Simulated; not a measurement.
## Al(100) / 5.0 Å vacuum / Al(100): how fine must the k-mesh be?

A convergence test of the meshes for Al(100) / 5.0 Å vacuum / Al(100).

Program: an electronic-structure code. Level of theory: plane-wave DFT, PBE, PAW files; density and current solved under bias between two reservoirs (Landauer), atoms on ideal sites. Results are calculated unless marked as measured.

**1. Starting point**

The cell holds 24 atoms: 24 Al. Its edges and angles: a = 2.862 Å, b = 2.862 Å, c = 63.528 Å, α = 90.0°, β = 90.0°, γ = 90.0°. It derives from Al. Regions: left lead, 12 atoms (12 Al); right lead, 12 atoms (12 Al). Vacuum lies along c.

**2. Transmission mesh of span 12 Å**

This rung takes 4×4 points for the density and 6×6 for the transmission; the ladder names a rung by the width, 12 Å, that the transmission's count times the spacing of lattice rows has to reach. The coarsest rung comes first, to see how wrong a quick look can be.

t

The input, input.yaml:

```yaml
crystal:
  lattice:
    - [2.862347037, 0.0, 0.0]
    - [0.0, 2.862347037, 0.0]
    - [0.0, 0.0, 63.52767]
  atoms:
    - { symbol: Al, position: [0.0, 0.0, 0.1101882062] }
    - { symbol: Al, position: [0.5, 0.5, 0.1420481028] }
    - { symbol: Al, position: [0.0, 0.0, 0.1739079995] }
    - { symbol: Al, position: [0.5, 0.5, 0.2057678961] }
    - { symbol: Al, position: [0.0, 0.0, 0.2376277927] }
    - { symbol: Al, position: [0.5, 0.5, 0.2694876894] }
    - { symbol: Al, position: [0.0, 0.0, 0.301347586] }
    - { symbol: Al, position: [0.5, 0.5, 0.3332074827] }
    - { symbol: Al, position: [0.0, 0.0, 0.3650673793] }
    - { symbol: Al, position: [0.5, 0.5, 0.3969272759] }
    - { symbol: Al, position: [0.0, 0.0, 0.4287871726] }
    - { symbol: Al, position: [0.5, 0.5, 0.4606470692] }
    - { symbol: Al, position: [0.5, 0.5, 0.5393529308] }
    - { symbol: Al, position: [0.0, 0.0, 0.5712128274] }
    - { symbol: Al, position: [0.5, 0.5, 0.6030727241] }
    - { symbol: Al, position: [0.0, 0.0, 0.6349326207] }
    - { symbol: Al, position: [0.5, 0.5, 0.6667925173] }
    - { symbol: Al, position: [0.0, 0.0, 0.698652414] }
    - { symbol: Al, position: [0.5, 0.5, 0.7305123106] }
    - { symbol: Al, position: [0.0, 0.0, 0.7623722073] }
    - { symbol: Al, position: [0.5, 0.5, 0.7942321039] }
    - { symbol: Al, position: [0.0, 0.0, 0.8260920005] }
    - { symbol: Al, position: [0.5, 0.5, 0.8579518972] }
    - { symbol: Al, position: [0.0, 0.0, 0.8898117938] }
kpoints:
  mp_grid: { grid: [4, 4, 1] }
hamiltonian:
  xc: pbe
scf:
  occupations: { method: fermi_dirac, width: 0.1 }
  max_iter: 80
output:
  current_voltage:
    leads: [[5, 7], [17, 19]]
    bias: [0.5]
    kmesh: [6, 6]
    de: 0.036
    electrode_ends: [11, 12]
  write_potential: true
  write_density: true
  volumetric_format: npy
```

Launch:

```
> dft run input.yaml --threads 8 --pin off --max-ram 14336MiB --backend cpu --events-out ev --progress --plain --runs-dir out
```

Numbers of over 12 decimals in the logs are rounded to 6 here.

Output:

```text
Engine: dft, aarch64-unknown-linux-gnu
Pseudopotentials: kind: paw
Pseudopotential: Al, paw, valence charge 3, recommended cutoff 420 eV (normal), Al.paw
Functional definition: PBE
  parameter kappa = 0.804
  parameter beta = 0.066725
  exchange = pbe_x(kappa = kappa, mu = beta*pi^2/3)
  correlation = pbe_c(beta = beta)
Crystal: 24 atoms, lattice volume = 520.484 Å³
Basis set: ecut = 420 eV, 10169 PW (Γ)
Bands: 60, of which v1, the nominal top of the filled ones, is band 36 counted from 1 (35 counted from 0)
Symmetry: 16 space group operations
Space group: P4/mmm (ITA 123), of the structure as read, at distance tolerance 8.0e-5 Å
k-points: 6 of 16
Non-local potential: Al, projectors of the file, l = 0: 2, l = 1: 2, l = 2: 1
PAW form: soft (Blöchl's): semilocal exchange-correlation on the pseudo side does not see the compensation charge
PAW one-centre angular grid: Al, 110 points (default); XC on 64 Gauss nodes
Initial density: superposition of atomic densities (neutral atoms: chi_scale 0, normalization atom), corrected by the library's trained network
Initial wavefunctions: pseudopotential atomic-orbital guess
Functional: x = pbe(κ = 0.804, μ = 0.219515), c = pbe(β = 0.066725)
SCF iter   1: F=—  HF=-12896.629985 eV  |F-HF|=—  |Δ(HF+E_count)|=         —  Δρ=3.37e-3  dr2=2.09e0  ethr=1.77e-3  ⟨swp⟩=13.5  Hψ=2669  notcnv=0  defer=3
preconditioner: auto → LDOS  [metal: Δε(μ)=0.013 eV  Ē_g=6.745 eV  σ=0.100 eV  W_gap=0.03  n_scr=38 (ndim 8)  ℏωp=13.8 eV  f_vac=0.158  D(μ)=13.58/eV (n_scr^D=42)  β→1.0]
SCF iter   2: F=—  HF=-12896.569649 eV  |F-HF|=—  |Δ(HF+E_count)|=   6.03e-2  Δρ=1.73e-3  dr2=9.61e-2  ethr=1.77e-3  ⟨swp⟩=1.3  Hψ=464  notcnv=0  defer=16
SCF iter   3: F=—  HF=-12896.564470 eV  |F-HF|=—  |Δ(HF+E_count)|=   5.18e-3  Δρ=7.87e-4  dr2=2.41e-2  ethr=1.34e-4  ⟨swp⟩=2.5  Hψ=576  notcnv=0  defer=29
SCF iter   4: F=—  HF=-12896.562069 eV  |F-HF|=—  |Δ(HF+E_count)|=   2.40e-3  Δρ=1.36e-4  dr2=5.80e-4  ethr=3.34e-5  ⟨swp⟩=2.0  Hψ=441  notcnv=0  defer=29
SCF iter   5: F=—  HF=-12896.562088 eV  |F-HF|=—  |Δ(HF+E_count)|=   1.85e-5  Δρ=3.78e-5  dr2=2.17e-5  ethr=8.05e-7  ⟨swp⟩=2.5  Hψ=558  notcnv=0  defer=29
SCF iter   6: F=—  HF=-12896.562125 eV  |F-HF|=—  |Δ(HF+E_count)|=   3.75e-5  Δρ=1.05e-5  dr2=2.26e-6  ethr=3.02e-8  ⟨swp⟩=2.7  Hψ=585  notcnv=0  defer=21
SCF iter   7: F=—  HF=-12896.562125 eV  |F-HF|=—  |Δ(HF+E_count)|=   3.44e-7  Δρ=2.23e-6  dr2=1.84e-7  ethr=3.13e-9  ⟨swp⟩=2.7  Hψ=520  notcnv=0  defer=21
SCF iter   8: F=-12896.562125 eV  HF=-12896.562125 eV  |F-HF|=3.37e-8  |Δ(HF+E_count)|=   8.89e-9  Δρ=6.32e-7  dr2=3.59e-8  ethr=1.39e-10  ⟨swp⟩=51.0  Hψ=2429  notcnv=0
SCF 1 converged in 8 iterations: F = -12896.562125 eV  dr2 = 3.59e-8
  greatest PAW one-centre occupation: 0.479 electrons in one spin orbital (limit 2), on the Al atom at site 23 (counted from 0), in its partial waves of l = 0
bias +0 V, iteration  1: dr2 6.02e-3 eV, mean Fermi level 4.9664 eV
bias +0 V, iteration  2: dr2 4.42e-4 eV, mean Fermi level 4.9644 eV
bias +0 V, iteration  3: dr2 1.08e-4 eV, mean Fermi level 4.9640 eV
bias +0 V, iteration  4: dr2 2.18e-5 eV, mean Fermi level 4.9641 eV
bias +0 V, iteration  5: dr2 7.50e-7 eV, mean Fermi level 4.9640 eV
bias +0 V, iteration  6: dr2 1.15e-7 eV, mean Fermi level 4.9640 eV
bias +0 V, iteration  7: dr2 8.87e-9 eV, mean Fermi level 4.9640 eV
bias +0.5 V, iteration  1: dr2 1.51e2 eV, mean Fermi level 4.9882 eV
bias +0.5 V, iteration  2: dr2 2.04e1 eV, mean Fermi level 4.9727 eV
bias +0.5 V, iteration  3: dr2 1.89e0 eV, mean Fermi level 4.9663 eV
bias +0.5 V, iteration  4: dr2 4.75e-2 eV, mean Fermi level 4.9638 eV
bias +0.5 V, iteration  5: dr2 4.51e-3 eV, mean Fermi level 4.9653 eV
bias +0.5 V, iteration  6: dr2 6.03e-4 eV, mean Fermi level 4.9645 eV
bias +0.5 V, iteration  7: dr2 1.17e-4 eV, mean Fermi level 4.9648 eV
bias +0.5 V, iteration  8: dr2 1.01e-5 eV, mean Fermi level 4.9649 eV
bias +0.5 V, iteration  9: dr2 1.19e-5 eV, mean Fermi level 4.9649 eV
bias +0.5 V, iteration 10: dr2 1.31e-7 eV, mean Fermi level 4.9649 eV
bias +0.5 V, iteration 11: dr2 9.89e-9 eV, mean Fermi level 4.9649 eV
transmission: 31 of 310 steps passed
transmission: 62 of 310 steps passed
[...]
transmission: 310 of 310 steps passed
WARN: The output density's exchange-correlation potential varies sharply where the density is thin. Do not read a vacuum level from v_tot or v_xc, or from such a field of the output density. On a cell that repeats whose density bears no net charge and no dipole along the vacuum's axis use v_es (v_loc + v_h of the components); under efield.dipole_correction with no amplitude use v_es + v_field, which holds any externa [...]
SCF converged after 8 iterations
Free energy (F): -12896.562125 eV
Harris-Foulkes:  -12896.562125 eV  (|F-HF|=3.37e-8)
Internal energy: -12896.125461 eV  (E = F + TS)
E sigma→0 (E₀):  -12896.343793 eV
Entropy (-TS):   -0.436664 eV (-18.194 meV/atom)
Fermi energy:    4.962690 eV
--- Per-component energies (eV) ---
  E_band       = 57.602859
  E_kinetic    = 537.464065
  E_local      = -17275.089918  (includes V_loc(G=0)·N_el)
  E_nonlocal   = 246.992199
  E_hartree    = 8660.810687
  E_xc         = -946.917314
  E_vxc        = -686.146467  (∫ρ·V_xc dr)
  E_paw        = -11215.401793  (= ΣΔE_a)
  E_vpaw       = -87.252504  (= ΣTr[D̂ρ^β])
  E_aug_tail   = -0.000053  (compensation charges beyond the density's cutoff)
  E_ewald      = 7096.016666
  E_smearing   = -0.436664  (= −TS)
  E_closure    = -0.000000  (closes the sum)
  Σ components = -12896.562125   (vs F -12896.562125, Δ=0.00e0)
--- Band table (eV; the first three rows and the last of 6) ---
  k-point 0: bands = [... 32 lower, 8.1630, 8.5606, 9.0309, 9.5746, 9.7993, 10.3542, 10.3542, 10.5436, ... 20 higher]
  k-point 1: bands = [... 32 lower, 4.6661, 4.6674, 5.1288, 5.1322, 5.5494, 5.6595, 5.7302, 5.7335, ... 20 higher]
  k-point 2: bands = [... 32 lower, 2.9010, 2.9087, 2.9176, 2.9246, 3.8902, 3.9027, 3.9177, 3.9287, ... 20 higher]
  k-point 5: bands = [... 32 lower, 4.0626, 4.0626, 4.0651, 4.0651, 4.3611, 4.3623, 4.3629, 4.3640, ... 20 higher]
--- Current–voltage curve ---
  leads      : [5, 7] from 7.00 to 29.26 and [17, 19] from 34.26 to 56.53 Å, reservoirs outside 21.17 and 42.36
  electrodes : end at 29.26 and 34.26 Å
  density    : 121 bands, filled at a thermal energy of 1.000e-1 eV; current at 300 K
  bias (V)   current (A)   every other point   every other energy   edges, levels   drop (V)   electrons moved   misfit (meV)   iterations
        +0      0.0000e0            0.0000e0             0.0000e0        0.0000e0     +0.000            0.00e0           83.6   7
      +0.5     1.0493e-6           9.1319e-7            1.0494e-6      4.8183e-11     +0.488           9.47e-3           83.0   11
  At 0 V the conductance is 2.3466e-6 S, 2.8642e13 S/m².
```

Elapsed: 44 s, on 8 threads of Arm Neoverse V1, shared host; peak memory 2.2 GiB.

The run finished; it serves as a test, and its numbers are not taken as the result.

**3. Transmission mesh of span 25 Å**

This rung takes 7×7 points for the density and 10×10 for the transmission; the ladder names a rung by the width, 25 Å, that the transmission's count times the spacing of lattice rows has to reach.

o

Changes to input.yaml since step 2:

```diff
@@ -31,3 +31,3 @@
 kpoints:
-  mp_grid: { grid: [4, 4, 1] }
+  mp_grid: { grid: [7, 7, 1] }
 hamiltonian:
@@ -41,3 +41,3 @@
     bias: [0.5]
-    kmesh: [6, 6]
+    kmesh: [10, 10]
     de: 0.036
```

Output:

```text
[...]
Crystal: 24 atoms, lattice volume = 520.484 Å³
Basis set: ecut = 420 eV, 10169 PW (Γ)
Bands: 60, of which v1, the nominal top of the filled ones, is band 36 counted from 1 (35 counted from 0)
Symmetry: 16 space group operations
[...]
k-points: 10 of 49
[...]
SCF iter   1: F=—  HF=-12898.683466 eV  |F-HF|=—  |Δ(HF+E_count)|=         —  Δρ=2.41e-3  dr2=2.07e0  ethr=1.77e-3  ⟨swp⟩=12.1  Hψ=4023  notcnv=0  defer=17
[...]
SCF iter   7: F=-12898.635189 eV  HF=-12898.635189 eV  |F-HF|=6.42e-10  |Δ(HF+E_count)|=   4.53e-8  Δρ=1.07e-6  dr2=2.03e-8  ethr=1.39e-10  ⟨swp⟩=50.9  Hψ=4160  notcnv=0
SCF 1 converged in 7 iterations: F = -12898.635189 eV  dr2 = 2.03e-8
[...]
bias +0 V, iteration  1: dr2 6.81e-2 eV, mean Fermi level 5.0951 eV
bias +0 V, iteration  2: dr2 5.22e-4 eV, mean Fermi level 5.0927 eV
bias +0 V, iteration  3: dr2 7.51e-5 eV, mean Fermi level 5.0921 eV
bias +0 V, iteration  4: dr2 1.54e-6 eV, mean Fermi level 5.0920 eV
bias +0 V, iteration  5: dr2 1.33e-7 eV, mean Fermi level 5.0918 eV
bias +0 V, iteration  6: dr2 6.14e-9 eV, mean Fermi level 5.0918 eV
bias +0.5 V, iteration  1: dr2 8.19e1 eV, mean Fermi level 5.0626 eV
bias +0.5 V, iteration  2: dr2 6.00e0 eV, mean Fermi level 5.0818 eV
bias +0.5 V, iteration  3: dr2 1.30e-2 eV, mean Fermi level 5.0931 eV
bias +0.5 V, iteration  4: dr2 7.23e-4 eV, mean Fermi level 5.0903 eV
bias +0.5 V, iteration  5: dr2 2.38e-5 eV, mean Fermi level 5.0908 eV
bias +0.5 V, iteration  6: dr2 5.62e-6 eV, mean Fermi level 5.0909 eV
bias +0.5 V, iteration  7: dr2 5.83e-6 eV, mean Fermi level 5.0910 eV
bias +0.5 V, iteration  8: dr2 1.76e-7 eV, mean Fermi level 5.0910 eV
bias +0.5 V, iteration  9: dr2 1.10e-8 eV, mean Fermi level 5.0910 eV
transmission: 72 of 651 steps passed
transmission: 134 of 651 steps passed
[...]
transmission: 651 of 651 steps passed
[...]
SCF converged after 7 iterations
Free energy (F): -12898.635189 eV
[...]
Internal energy: -12898.331814 eV  (E = F + TS)
E sigma→0 (E₀):  -12898.483502 eV
Entropy (-TS):   -0.303375 eV (-12.641 meV/atom)
Fermi energy:    5.104165 eV
[...]
--- Band table (eV; the first three rows and the last of 10) ---
  k-point 0: bands = [... 32 lower, 8.1550, 8.5511, 8.9925, 9.5525, 9.7768, 10.3524, 10.3524, 10.5268, ... 20 higher]
  k-point 1: bands = [... 32 lower, 6.8904, 6.9067, 7.0248, 7.0743, 7.4231, 7.4979, 7.4987, 7.7053, ... 20 higher]
  k-point 2: bands = [... 32 lower, 3.9224, 4.0524, 4.3140, 4.3157, 4.9018, 4.9047, 5.5884, 5.5977, ... 20 higher]
  k-point 9: bands = [... 32 lower, 4.2686, 4.2712, 4.5235, 4.5265, 4.9528, 4.9561, 4.9602, 4.9673, ... 20 higher]
--- Current–voltage curve ---
[...]
electrodes : end at 29.26 and 34.26 Å
  density    : 108 bands, filled at a thermal energy of 1.000e-1 eV; current at 300 K
[...]
At 0 V the conductance is 4.4788e-6 S, 5.4666e13 S/m².
```

Wall time 74 s (8 threads); peak memory 3 GiB; 7.4 min of CPU time.

The run finished; it serves as a test, and its numbers are not taken as the result.

**4. Transmission mesh of span 50 Å**

This rung takes 7×7 points for the density and 18×18 for the transmission; the ladder names a rung by the width, 50 Å, that the transmission's count times the spacing of lattice rows has to reach.

1

Changes to input.yaml since step 3:

```diff
@@ -41,3 +41,3 @@
     bias: [0.5]
-    kmesh: [10, 10]
+    kmesh: [18, 18]
     de: 0.036
```

Output:

```text
[...]
Crystal: 24 atoms, lattice volume = 520.484 Å³
Basis set: ecut = 420 eV, 10169 PW (Γ)
Bands: 60, of which v1, the nominal top of the filled ones, is band 36 counted from 1 (35 counted from 0)
Symmetry: 16 space group operations
[...]
k-points: 10 of 49
[...]
SCF iter   1: F=—  HF=-12898.683466 eV  |F-HF|=—  |Δ(HF+E_count)|=         —  Δρ=2.41e-3  dr2=2.07e0  ethr=1.77e-3  ⟨swp⟩=12.1  Hψ=4023  notcnv=0  defer=17
[...]
SCF iter   7: F=-12898.635189 eV  HF=-12898.635189 eV  |F-HF|=6.42e-10  |Δ(HF+E_count)|=   4.53e-8  Δρ=1.07e-6  dr2=2.03e-8  ethr=1.39e-10  ⟨swp⟩=50.9  Hψ=4160  notcnv=0
SCF 1 converged in 7 iterations: F = -12898.635189 eV  dr2 = 2.03e-8
[...]
bias +0 V, iteration  1: dr2 6.81e-2 eV, mean Fermi level 5.0951 eV
bias +0 V, iteration  2: dr2 5.22e-4 eV, mean Fermi level 5.0927 eV
bias +0 V, iteration  3: dr2 7.51e-5 eV, mean Fermi level 5.0921 eV
bias +0 V, iteration  4: dr2 1.54e-6 eV, mean Fermi level 5.0920 eV
bias +0 V, iteration  5: dr2 1.33e-7 eV, mean Fermi level 5.0918 eV
bias +0 V, iteration  6: dr2 6.14e-9 eV, mean Fermi level 5.0918 eV
bias +0.5 V, iteration  1: dr2 8.19e1 eV, mean Fermi level 5.0626 eV
bias +0.5 V, iteration  2: dr2 6.00e0 eV, mean Fermi level 5.0818 eV
bias +0.5 V, iteration  3: dr2 1.30e-2 eV, mean Fermi level 5.0931 eV
bias +0.5 V, iteration  4: dr2 7.23e-4 eV, mean Fermi level 5.0903 eV
bias +0.5 V, iteration  5: dr2 2.38e-5 eV, mean Fermi level 5.0908 eV
bias +0.5 V, iteration  6: dr2 5.62e-6 eV, mean Fermi level 5.0909 eV
bias +0.5 V, iteration  7: dr2 5.83e-6 eV, mean Fermi level 5.0910 eV
bias +0.5 V, iteration  8: dr2 1.76e-7 eV, mean Fermi level 5.0910 eV
bias +0.5 V, iteration  9: dr2 1.10e-8 eV, mean Fermi level 5.0910 eV
transmission: 181 of 1705 steps passed
transmission: 341 of 1705 steps passed
[...]
transmission: 1705 of 1705 steps passed
[...]
SCF converged after 7 iterations
Free energy (F): -12898.635189 eV
[...]
Internal energy: -12898.331814 eV  (E = F + TS)
E sigma→0 (E₀):  -12898.483502 eV
Entropy (-TS):   -0.303375 eV (-12.641 meV/atom)
Fermi energy:    5.104165 eV
[...]
--- Band table (eV; the first three rows and the last of 10) ---
  k-point 0: bands = [... 32 lower, 8.1550, 8.5511, 8.9925, 9.5525, 9.7768, 10.3524, 10.3524, 10.5268, ... 20 higher]
  k-point 1: bands = [... 32 lower, 6.8904, 6.9067, 7.0248, 7.0743, 7.4231, 7.4979, 7.4987, 7.7053, ... 20 higher]
  k-point 2: bands = [... 32 lower, 3.9224, 4.0524, 4.3140, 4.3157, 4.9018, 4.9047, 5.5884, 5.5977, ... 20 higher]
  k-point 9: bands = [... 32 lower, 4.2686, 4.2712, 4.5235, 4.5265, 4.9528, 4.9561, 4.9602, 4.9673, ... 20 higher]
--- Current–voltage curve ---
[...]
electrodes : end at 29.26 and 34.26 Å
  density    : 108 bands, filled at a thermal energy of 1.000e-1 eV; current at 300 K
[...]
At 0 V the conductance is 4.6710e-6 S, 5.7011e13 S/m².
```

Elapsed: 1.8 min, on 8 threads; peak memory 3 GiB; 11 min of CPU time.

This step gave:

```yaml
free_energy: -12898.6352 eV
energy_at_zero_smearing: -12898.4835 eV
fermi_energy: 5.104 eV
conductance_at_0_v: 5.70e13 S/m²
conductance_at_0_v_per_cell: 0.06029 G₀
current_at_0p5_v: 1.58e-6 A
voltage_drop_at_0p5_v: 0.4598 V
cell_area: 8.193 Å²
i_v_at_the_lowest_positive_bias_per_cell: 0.04077 G₀
```

Cell area 8.193 Å². The current through one cell, I by bias:

```
bias (V)  current through one cell, I (μA)
   0.000                                 0
   0.500                              1.58
```

Curves for up to five of the biases; the window between the two Fermi levels is ±V/2. Table of transmission per spin, zone mean by energy, zero at the mean Fermi level; read off at these points:

```
energy (eV)     0 V   0.5 V
     -0.540       -  0.0242
     -0.504       -  0.0224
     -0.468       -  0.0218
     -0.432       -  0.0244
     -0.396       -  0.0318
     -0.360       -  0.0438
     -0.324       -  0.0492
     -0.288  0.0297  0.0395
     -0.252  0.0567  0.0400
     -0.216  0.0443  0.0539
     -0.180  0.0484  0.0487
     -0.144  0.0363  0.0435
     -0.108  0.0448  0.0347
     -0.072  0.0473  0.0315
     -0.036  0.0743  0.0297
      0.000  0.0622  0.0315
      0.036  0.0535  0.0355
      0.072  0.0467  0.0475
      0.108  0.0727  0.0508
      0.144  0.0627  0.0410
      0.180  0.0741  0.0377
      0.216  0.0789  0.0388
      0.252  0.0613  0.0455
      0.288  0.0524  0.0593
      0.324       -  0.0631
      0.360       -  0.0571
      0.396       -  0.0651
      0.432       -  0.0848
      0.468       -  0.0816
      0.504       -  0.0638
      0.540       -  0.0588
```

Open channels of the leads at 0 V, zone mean against energy, zero at the Fermi level:

```
energy (eV)  channels left  channels right
     -0.288           1.53            1.53
     -0.252           1.53            1.53
     -0.216           1.56            1.56
     -0.180           1.55            1.55
     -0.144           1.58            1.58
     -0.108           1.58            1.58
     -0.072           1.56            1.56
     -0.036           1.68            1.68
      0.000           1.71            1.71
      0.036           1.73            1.73
      0.072           1.69            1.69
      0.108           1.71            1.71
      0.144           1.69            1.69
      0.180           1.68            1.68
      0.216           1.73            1.73
      0.252           1.77            1.77
      0.288           1.80            1.80
```

The Hartree potential energy less that at 0 V, planar mean, 0.5 V by z:

```
z (Å)  Hartree potential energy less that at 0 V, planar mean, 0.5 V (eV)
    0                                                             -0.0131
    2                                                              0.0854
    4                                                               0.182
    6                                                               0.248
    8                                                               0.250
   10                                                               0.247
   12                                                               0.247
   14                                                               0.245
   16                                                               0.242
   18                                                               0.240
   20                                                               0.237
   22                                                               0.235
   24                                                               0.237
   26                                                               0.231
   28                                                               0.234
   30                                                               0.229
   32                                                             -0.0476
   34                                                              -0.226
   36                                                              -0.222
   38                                                              -0.215
   40                                                              -0.222
   42                                                              -0.219
   44                                                              -0.225
   46                                                              -0.237
   48                                                              -0.249
   50                                                              -0.253
   52                                                              -0.250
   54                                                              -0.243
   56                                                              -0.247
   58                                                              -0.253
   60                                                              -0.185
   62                                                             -0.0884
```

The biased cycles converged, and the potential of a lead differs from one period to the next by at most 52 meV, more than the few hundredths of an eV wanted.

(Continued in part 2 of 2.)

[Logs are printed without paths, hosts, clocks, repeated set-up lines and the standing remarks that a program may print on its own settings, such as how far it seeks lower states.]

[Hosts, paths, dates, database ids (printed as entryN), source tags and the programs' standing remarks are cut or masked in the printed files.]
